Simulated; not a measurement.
# How the conductance of ZrN/ZnO/ZrN changes with thickness, part 6 of 6

How fast does the current through ZrN/ZnO/ZrN fall with each added layer? Both electrodes are ZrN rock salt(111); the barrier is ZnO wurtzite(0001) (whole bilayers). In the first transport cell, after relaxation, the nearest pair of electrode and barrier is Zr–O at 2.08 Å, along the normal, at the lower face and Zr–Zn at 2.98 Å, at a slant, at the upper one. All share a net of side 3.29 Å, which strains the lower electrode by +1.1 % and the barrier by +0.0 %, against typed lattice constants near PBE's. The first steps treat the bulk electrodes alone.

PBE DFT, plane waves, PAW files (the session's first sound run).

So far, transmission at the Fermi level (a spin, zone mean): step 4 (T(E) of the junction) 0.0177; step 5 (conductance, atomic planes in the barrier 4, gap between the electrodes 7.8 Å) 0.0285; step 6 (conductance on a fine mesh, 38 atoms) 0.0133; step 8 (conductance on a fine mesh, atomic planes in the barrier 16, gap between the …) 0.00362.

## (12) The same cell, other settings, 34 atoms

This step: PBE DFT, plane waves, PAW files; ballistic transmission by layer matching between semi-infinite leads; changed: output.transmission.kmesh = [15, 15], output.transmission.temperature = 900.0.

System of this step: ZrN/ZnO/ZrN. The cell holds 34 atoms: 16 Zr, 14 N, 2 O and 2 Zn. Cell: a = 3.290 Å, b = 3.290 Å, c = 58.162 Å, α = 90.0°, β = 90.0°, γ = 120.0°. Regions: left electrode, 15 atoms (8 Zr and 7 N); barrier, 4 atoms (2 O and 2 Zn); right electrode, 15 atoms (8 Zr and 7 N). Vacuum lies along c.

This run repeats an earlier one, its twin (the conductance run, 4 atomic planes between the electrodes), with two settings changed (output.transmission.kmesh, output.transmission.temperature; files written aside). It is meant to test whether the mesh across the current is converged and how the leads' temperature enters. Where the input is shown as a difference, that is against the step before, not the twin.

input.yaml reads:

```yaml
crystal:
  lattice:
    - [3.29, 0.0, 0.0]
    - [-1.645, 2.8492235785, 0.0]
    - [0.0, 0.0, 58.1622205552]
  atoms:
    - { symbol: Zr, position: [0.33333333, 0.66666667, 0.120353039] }
    - { symbol: "N", position: [0.66666667, 0.33333333, 0.1429277484] }
    - { symbol: Zr, position: [0.0, 0.0, 0.1655024579] }
    - { symbol: "N", position: [0.33333333, 0.66666667, 0.1880771673] }
    - { symbol: Zr, position: [0.66666667, 0.33333333, 0.2106518767] }
    - { symbol: "N", position: [0.0, 0.0, 0.2332265861] }
    - { symbol: Zr, position: [0.33333333, 0.66666667, 0.2558012955] }
    - { symbol: "N", position: [0.66666667, 0.33333333, 0.2783760049] }
    - { symbol: Zr, position: [0.0, 0.0, 0.3009507144] }
    - { symbol: "N", position: [0.33333333, 0.66666667, 0.3235254238] }
    - { symbol: Zr, position: [0.66666667, 0.33333333, 0.3461001332] }
    - { symbol: "N", position: [0.0, 0.0, 0.3686748426] }
    - { symbol: Zr, position: [0.33333333, 0.66666667, 0.391249552] }
    - { symbol: "N", position: [0.66666667, 0.33333333, 0.4138242614] }
    - { symbol: Zr, position: [0.0, 0.0, 0.4330165328] }
    - { symbol: O, position: [0.0, 0.0, 0.4687701732] }
    - { symbol: Zn, position: [0.33333333, 0.66666667, 0.4806088953] }
    - { symbol: O, position: [0.33333333, 0.66666667, 0.5141385646] }
    - { symbol: Zn, position: [0.0, 0.0, 0.5276725875] }
    - { symbol: Zr, position: [0.33333333, 0.66666667, 0.5670786266] }
    - { symbol: "N", position: [0.66666667, 0.33333333, 0.5861757386] }
    - { symbol: Zr, position: [0.0, 0.0, 0.608750448] }
    - { symbol: "N", position: [0.33333333, 0.66666667, 0.6313251574] }
    - { symbol: Zr, position: [0.66666667, 0.33333333, 0.6538998668] }
    - { symbol: "N", position: [0.0, 0.0, 0.6764745762] }
    - { symbol: Zr, position: [0.33333333, 0.66666667, 0.6990492856] }
    - { symbol: "N", position: [0.66666667, 0.33333333, 0.7216239951] }
    - { symbol: Zr, position: [0.0, 0.0, 0.7441987045] }
    - { symbol: "N", position: [0.33333333, 0.66666667, 0.7667734139] }
    - { symbol: Zr, position: [0.66666667, 0.33333333, 0.7893481233] }
    - { symbol: "N", position: [0.0, 0.0, 0.8119228327] }
    - { symbol: Zr, position: [0.33333333, 0.66666667, 0.8344975421] }
    - { symbol: "N", position: [0.66666667, 0.33333333, 0.8570722516] }
    - { symbol: Zr, position: [0.0, 0.0, 0.879646961] }
kpoints:
  mp_grid: { grid: [12, 12, 1] }
scf:
  occupations: { method: fermi_dirac, width: 0.1 }
  max_iter: 150
hamiltonian:
  xc: pbe
output:
  transmission:
    kmesh: [15, 15]
    e_range: [-0.26, 0.27]
    de: 0.0375
    leads: [[6, 8], [26, 28]]
    temperature: 900.0
```

On the command line:

```
$ dft run input.yaml --threads 4 --pin off --max-ram 12288MiB --backend cpu --events-out ev --progress --plain --runs-dir out
```

Numbers of over 12 decimals in the logs are rounded to 6 here.

The program printed:

```text
[...]
Crystal: 34 atoms, lattice volume = 545.209 Å³
Basis set: ecut = 420 eV, 10863 PW (Γ)
Bands: 183, of which v1, the nominal top of the filled ones, is band 149 counted from 1 (148 counted from 0)
Symmetry: 6 space group operations
[...]
k-points: 19 of 144 (time reversal used)
[...]
SCF iter   1: F=—  HF=-80137.953355 eV  |F-HF|=—  |Δ(HF+E_count)|=         —  Δρ=1.04e-2  dr2=1.03e2  ethr=1.77e-3  ⟨swp⟩=7.9  Hψ=15565  notcnv=0
[...]
SCF iter  11: F=-80137.550328 eV  HF=-80137.550328 eV  |F-HF|=9.78e-9  |Δ(HF+E_count)|=   1.12e-8  Δρ=1.70e-6  dr2=2.07e-8  ethr=3.36e-11  ⟨swp⟩=3.1  Hψ=7075  notcnv=0
SCF 1 converged in 11 iterations: F = -80137.550328 eV  dr2 = 2.07e-8
[...]
transmission: 120 of 1188 steps passed
transmission: 244 of 1188 steps passed
[...]
transmission: 1188 of 1188 steps passed
SCF converged after 11 iterations
Free energy (F): -80137.550328 eV
[...]
Internal energy: -80137.088093 eV  (E = F + TS)
E sigma→0 (E₀):  -80137.319210 eV
Entropy (-TS):   -0.462235 eV (-13.595 meV/atom)
Fermi energy:    12.104366 eV
[...]
--- Band table (eV; the first three rows and the last of 19) ---
  k-point 0: bands = [... 145 lower, 11.6853, 11.9291, 11.9291, 11.9498, 11.9498, 11.9564, 11.9682, 12.0877, ... 30 higher]
  k-point 1: bands = [... 145 lower, 11.6806, 11.8455, 11.8649, 11.9539, 11.9705, 12.0897, 12.1152, 12.1558, ... 30 higher]
  k-point 2: bands = [... 145 lower, 11.4907, 11.5893, 11.7669, 12.1018, 12.2163, 12.3073, 12.3310, 12.4183, ... 30 higher]
  k-point 18: bands = [... 145 lower, 12.2539, 12.5123, 12.5662, 12.6393, 12.6547, 12.7256, 12.7442, 12.8255, ... 30 higher]
--- Transmission ---
  basis      : 85 plane waves across, 44 finite elements along
  points     : 27, standing for a mesh of 15 x 15
[...]
channels       : 1.400000e0 a spin
[...]
slowest decay  : 0.2741 /Å at (0.3333, 0.3333)
[...]
channels       : 1.400000e0 a spin
[...]
slowest decay  : 0.2760 /Å at (0.3333, 0.3333)
  junction   : crystal 0 to crystal 1, 17.36 to 40.51 Å
    transmission   : 3.185034e-2 a spin
[...]
```

Elapsed: 2.8 min, on 4 threads of Arm Neoverse V1, shared host; peak memory 3 GiB; 11 min of CPU time.

Residual by cycle:

cycle, log10 residual and a bar from the least value:
```
        1        2.0 ##############################
        2        0.3 #########################
        3       -2.1 #################
        4       -2.6 ################
        5       -2.8 ###############
        6       -4.1 ###########
        7       -5.1 ########
        8       -5.7 ######
        9       -6.4 ####
       10       -7.0 ##
       11       -7.7
```

The run finished with changed settings (output.transmission.kmesh = [15, 15] and output.transmission.temperature = 900.0); it serves as a test.

The transmission at the Fermi level, both spins, is 0.0637 against 0.0570 in the twin: a change of +12 %, at 0.62 times the CPU time.

The two runs compared:

```csv
quantity,this run,sound run,difference
"transmission at the Fermi level (a spin, zone mean)",0.031850,0.028488,0.00336
channels of the lower lead,1.4,1.3867,0.0133
channels of the upper lead,1.4,1.3867,0.0133
```

The two runs differ clearly in the transmission at the Fermi level (a spin, zone mean): 0.0319 against 0.0285.

## (13) Results

```json
{
  "1/G at 7.8 Å gap": "0.0418 Ω um²",
  "1/G at 23.8 Å gap": "0.548 Ω um²",
  "decay constant β": "0.16 Å⁻¹"
}
```

A fit of ln G against d gives β = 0.16 Å⁻¹, and step by step the slopes are 0.14, 0.12 and 0.23 Å⁻¹. They differ by more than a fifth, so the fit is an average; how much of this is a real bend and how much error of the runs wasn't traced. At the Fermi level the layers of the barrier in the wide-window run (8 planes) hold from 0.012 to 0.15 states an eV and atom. The program's largest error estimate on these conductances is 63 %, from the leads' potential steps, in the run that gave 1.1e13 S/m². In 4 of these 4 runs a lead's potential steps by more than 25 meV, which the program flags as too much. No spin-orbit coupling, phonons, disorder or image charges enter; the interfaces are ordered, one cell wide and lattice-matched by strain. Semilocal gaps are too small, which can bring a band edge of the barrier nearer to the Fermi level than it is.

[Logs are printed without paths, hosts, clocks, repeated set-up lines and the standing remarks that a program may print on its own settings, such as how far it seeks lower states.]

[Hosts, paths, dates, database ids (printed as entryN), source tags and the programs' standing remarks are cut or masked in the printed files.]
